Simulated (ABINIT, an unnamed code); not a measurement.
# AlGaP2 (zincblende [001] superlattice) (P-4m2): bands and cutoff in G0W0 with ABINIT

What does each rung of G0W0 on AlGaP2 (zincblende [001] superlattice) (P-4m2) cost, and what does it buy?

Program: ABINIT 10.8.3. Level of theory: LDA and many-body steps on it, plane waves. Results are calculated unless marked as measured.

Most raw output is cut from this account.

The structure was built from a prototype and need not be the compound's stable phase.

## Step 1: Starting point

Symmetry: P-4m2, No. 115, tetragonal system. The conventional cell has a = 3.831 Å, b = 3.831 Å, c = 10.812 Å, α = 90.00°, β = 90.00°, γ = 90.00°. Nearest to Ga lie 4 P at 2.34 Å. Nearest to P lie 4 Ga at 2.34 Å. Nearest to P lie 2 Ga at 2.34 Å and 2 Al at 2.35 Å. Nearest to Al lie 4 P at 2.35 Å. Nearest to P lie 4 Al at 2.35 Å. It derives from GaP. Farther neighbours are not listed.

The structure was relaxed with LDA. The structure type comes from a generator and need not be one that this composition takes. The runs that relaxed it are not among those shown.

## Step 2: Empty states on the mesh, 4×4×1 mesh, 495 bands

This step: ABINIT 10.8.3; DFT, LDA, plane waves, norm-conserving pseudopotentials.

The sums over transitions need many empty states on a uniform mesh; this step solves for them.

Input file run.abi:

```
acell 3*1.0 Angstrom
rprim 
  3.830688026616 0.000000000000 0.000000000000
  0.000000000000 3.830688026616 0.000000000000
  0.000000000000 0.000000000000 10.811721954757
ntypat 3
znucl 31 15 13
natom 8
typat 1 2 1 2 3 2 3 2
xred 
  -0.000000000000 0.000000000000 0.063441387724
  0.500000000000 0.000000000000 0.187500000000
  0.500000000000 0.500000000000 0.311558612276
  -0.000000000000 0.500000000000 0.436103697688
  -0.000000000000 0.000000000000 0.561612115220
  0.500000000000 0.000000000000 0.687500000000
  0.500000000000 0.500000000000 0.813387884780
  -0.000000000000 0.500000000000 0.938896302312
pp_dirpath "pseudos"
pseudos "Ga.upf, P.upf, Al.upf"
ecut 45
ngkpt 4 4 1
nshiftk 1
shiftk 0 0 0
kptopt 1
chksymbreak 0
iscf -2
irdden 1
istwfk *1
nband 495
nbdbuf 44
tolwfr 1e-09
nstep 60
prtvol 0
indata_prefix "in"
outdata_prefix "out"
tmpdata_prefix "tmp"
```

The run is started by

```bash
> OMP_NUM_THREADS=1 mpirun -n 4 abinit run.abi > log
```

The job ended after 23 min (4 MPI ranks of Arm Neoverse V1, shared host; peak memory 1.3 GiB).

Numbers from this step:

```
gap                                                           : 1.370 eV
k of the valence top                                          : 0, 0, 0
k of the conduction bottom                                    : 0.5, 0.5, 0
least direct gap                                              : 1.387 eV
k points computed                                             : 6
lowest point of the top converged band, above the valence top : 98.4353 eV
```

On this mesh the gap is 1.370 eV.

The density comes from a self-consistent run that is not shown.

## Step 3: Screening, 4×4×1 mesh, 86 bands, screening to 76.2 eV

The RPA dielectric matrix is built and inverted for each q.

This step: RPA screening on LDA, plane waves, norm-conserving pseudopotentials.

run.abi: that of step 2 with these lines changed.

```diff
@@ -26,10 +26,11 @@
 chksymbreak 0
-iscf -2
-irdden 1
 istwfk *1
-nband 495
-nbdbuf 44
-tolwfr 1e-09
-nstep 60
-prtvol 0
+occopt 1
+irdwfk 1
+optdriver 3
+nband 86
+ecuteps 2.8
+inclvkb 2
+awtr 1
+symchi 1
 indata_prefix "in"
```

Elapsed: 85 s, on 4 MPI ranks; peak memory 2.4 GiB; 5.7 min of CPU time.

This step gave:

```
ε∞ with local fields, on this mesh, along the program's q direction : 11.71
the same without local fields                                       : 13.13
plasma frequency                                                    : 24.31 eV
plane waves in the screening matrix                                 : 243
```

Local fields lower ε∞ by 11 %. On a Γ-centred mesh this coarse the value itself is usually too large, while a short band sum pulls it down.

## Step 4: 86 bands, 76.2 eV

The self-energy is evaluated for the states that the input lists, and the levels follow from it, in one-shot runs by the linearised quasiparticle equation.

This step: G0W0 on LDA, plane waves, norm-conserving pseudopotentials.

run.abi: that of step 3 with these lines changed.

```diff
@@ -29,8 +29,17 @@
 irdwfk 1
-optdriver 3
+optdriver 4
 nband 86
+gwcalctyp 0
+ecutsigx 45
+symsigma 1
+nkptgw 2
+kptgw 
+  0.0000000000 0.0000000000 0.0000000000
+  0.5000000000 0.5000000000 0.0000000000
+bdgw 
+  33 36
+  33 36
 ecuteps 2.8
-inclvkb 2
-awtr 1
-symchi 1
+irdscr 1
+ppmodel 1
 indata_prefix "in"
```

Run time: 12 s. Hardware: 4 MPI ranks; peak memory 1.4 GiB; 49 s of CPU time.

Numbers from this step:

```
G0W0 gap on the points computed              : 2.046 eV
starting gap on the mesh                     : 1.370 eV
k of the valence top                         : 0, 0, 0
k of the conduction bottom                   : 0.5, 0.5, 0
Z at the valence top                         : 0.781
Z at the conduction bottom                   : 0.806
least direct G0W0 gap on the computed points : 2.052 eV
```

The gap on the mesh goes from 1.37 eV to 2.05 eV, a correction of +0.68 eV.

## Step 5: Screening, 4×4×1 mesh, 204 bands, screening to 141.5 eV

This step: RPA screening on LDA, plane waves, norm-conserving pseudopotentials.

run.abi: that of step 4 with these lines changed.

```diff
@@ -29,17 +29,8 @@
 irdwfk 1
-optdriver 4
-nband 86
-gwcalctyp 0
-ecutsigx 45
-symsigma 1
-nkptgw 2
-kptgw 
-  0.0000000000 0.0000000000 0.0000000000
-  0.5000000000 0.5000000000 0.0000000000
-bdgw 
-  33 36
-  33 36
-ecuteps 2.8
-irdscr 1
-ppmodel 1
+optdriver 3
+nband 204
+ecuteps 5.2
+inclvkb 2
+awtr 1
+symchi 1
 indata_prefix "in"
```

The job ended after 7.4 min (4 MPI ranks; peak memory 5.6 GiB; 30 min of CPU time).

This step gave:

* ε∞ with local fields, on this mesh, along the program's q direction: 11.77
* the same without local fields: 13.15
* plasma frequency: 24.31 eV
* plane waves in the screening matrix: 617

## Step 6: 204 bands, 141.5 eV

This step: G0W0 on LDA, plane waves, norm-conserving pseudopotentials.

run.abi: that of step 5 with these lines changed.

```diff
@@ -29,8 +29,17 @@
 irdwfk 1
-optdriver 3
+optdriver 4
 nband 204
+gwcalctyp 0
+ecutsigx 45
+symsigma 1
+nkptgw 2
+kptgw 
+  0.0000000000 0.0000000000 0.0000000000
+  0.5000000000 0.5000000000 0.0000000000
+bdgw 
+  33 36
+  33 36
 ecuteps 5.2
-inclvkb 2
-awtr 1
-symchi 1
+irdscr 1
+ppmodel 1
 indata_prefix "in"
```

Run time: 56 s. Hardware: 4 MPI ranks; peak memory 4.2 GiB.

This step gave:

- G0W0 gap on the points computed: 2.129 eV
- starting gap on the mesh: 1.370 eV
- k of the valence top: 0, 0, 0
- k of the conduction bottom: 0.5, 0.5, 0
- Z at the valence top: 0.774
- Z at the conduction bottom: 0.8
- least direct G0W0 gap on the computed points: 2.143 eV

Against G0W0 in ABINIT (4×4×1 mesh, 86 bands, screening to 76.2 eV, Godby-Needs plasmon pole), the gap moves by +0.083 eV.

## Step 7: Screening, 4×4×1 mesh, 451 bands, screening to 217.7 eV

This step: RPA screening on LDA, plane waves, norm-conserving pseudopotentials.

run.abi: that of step 6 with these lines changed.

```diff
@@ -29,17 +29,8 @@
 irdwfk 1
-optdriver 4
-nband 204
-gwcalctyp 0
-ecutsigx 45
-symsigma 1
-nkptgw 2
-kptgw 
-  0.0000000000 0.0000000000 0.0000000000
-  0.5000000000 0.5000000000 0.0000000000
-bdgw 
-  33 36
-  33 36
-ecuteps 5.2
-irdscr 1
-ppmodel 1
+optdriver 3
+nband 451
+ecuteps 8
+inclvkb 2
+awtr 1
+symchi 1
 indata_prefix "in"
```

Elapsed: 25 min, on 4 MPI ranks; peak memory 8 GiB; 1.6 h of CPU time.

This step gave:

| Item | Value |
| --- | --- |
| ε∞ with local fields, on this mesh, along the program's q direction | 11.80 |
| the same without local fields | 13.16 |
| plasma frequency | 24.31 eV |
| plane waves in the screening matrix | 1191 |

## Step 8: 451 bands, 217.7 eV

This step: G0W0 on LDA, plane waves, norm-conserving pseudopotentials.

run.abi: that of step 7 with these lines changed.

```diff
@@ -29,8 +29,17 @@
 irdwfk 1
-optdriver 3
+optdriver 4
 nband 451
+gwcalctyp 0
+ecutsigx 45
+symsigma 1
+nkptgw 2
+kptgw 
+  0.0000000000 0.0000000000 0.0000000000
+  0.5000000000 0.5000000000 0.0000000000
+bdgw 
+  33 36
+  33 36
 ecuteps 8
-inclvkb 2
-awtr 1
-symchi 1
+irdscr 1
+ppmodel 1
 indata_prefix "in"
```

Wall time 6 min (4 MPI ranks); peak memory 8.4 GiB.

This step gave:

* G0W0 gap on the points computed: 2.227 eV
* starting gap on the mesh: 1.370 eV
* k of the valence top: 0, 0, 0
* k of the conduction bottom: 0.5, 0.5, 0
* least direct G0W0 gap on the computed points: 2.245 eV

Against G0W0 in ABINIT (4×4×1 mesh, 204 bands, screening to 141.5 eV, Godby-Needs plasmon pole), the gap moves by +0.098 eV.

## Step 9: Side by side

Times are wall times on 4 MPI ranks of Arm Neoverse V1, shared host, good to a factor of about two. A run's time includes the screening step that it read.

```csv
run,mesh,bands,screening cutoff (eV),DFT gap (eV),gap on the mesh (eV),direct (eV),ε∞ used,time
"86 bands, 76.2 eV",4×4×1,86,76.2,1.370,2.046,2.052,11.71,98 s
"204 bands, 141.5 eV",4×4×1,204,141.5,1.370,2.129,2.143,11.77,8.3 min
"451 bands, 217.7 eV",4×4×1,451,217.7,1.370,2.227,2.245,11.80,31 min
```

## Step 10: Outcome

| Property | Result |
| --- | --- |
| 86 bands, 76.2 eV | 2.046 eV |
| 204 bands, 141.5 eV | 2.129 eV |
| 451 bands, 217.7 eV | 2.227 eV |
| known limits | not at the basis limit; no spin-orbit coupling; coarse k mesh |

**Reading.** From the first rung to the last the gap moves by +0.18 eV for 19 times the time. The steps are not yet shrinking, so no limit is drawn. In the G0W0 runs levels were corrected at 2 k points alone, so a gap called «on the mesh» is the least over those, and an edge elsewhere would be missed. The 4×4×1 mesh is coarse for this cell, which bears on the long-range parts of exchange and screening. The many-body steps are scalar-relativistic: spin-orbit coupling is not in them.

[Paths, hosts, dates, memory and timing lines, banners, echoed tables and standing remarks are left out of the program output.]

[Logs are printed without paths, hosts, clocks, repeated set-up lines and the standing remarks that a program may print on its own settings, such as how far it seeks lower states.]

[Runs of the session that timed out or met a known fault of the program may be left out.]

[Hosts, paths, dates, database ids (printed as entryN), source tags and the programs' standing remarks are cut or masked in the printed files.]

[G0W0 gaps are taken among the corrected bands and points alone; a level outside them can change the order at an edge.]

[Where the unnamed code stands beside ABINIT at settings called matched, ABINIT's density can come from a denser mesh and the files from another edition; pairs whose starting gaps differed by over 0.03 eV were left out, so agreement reads better than it is.]
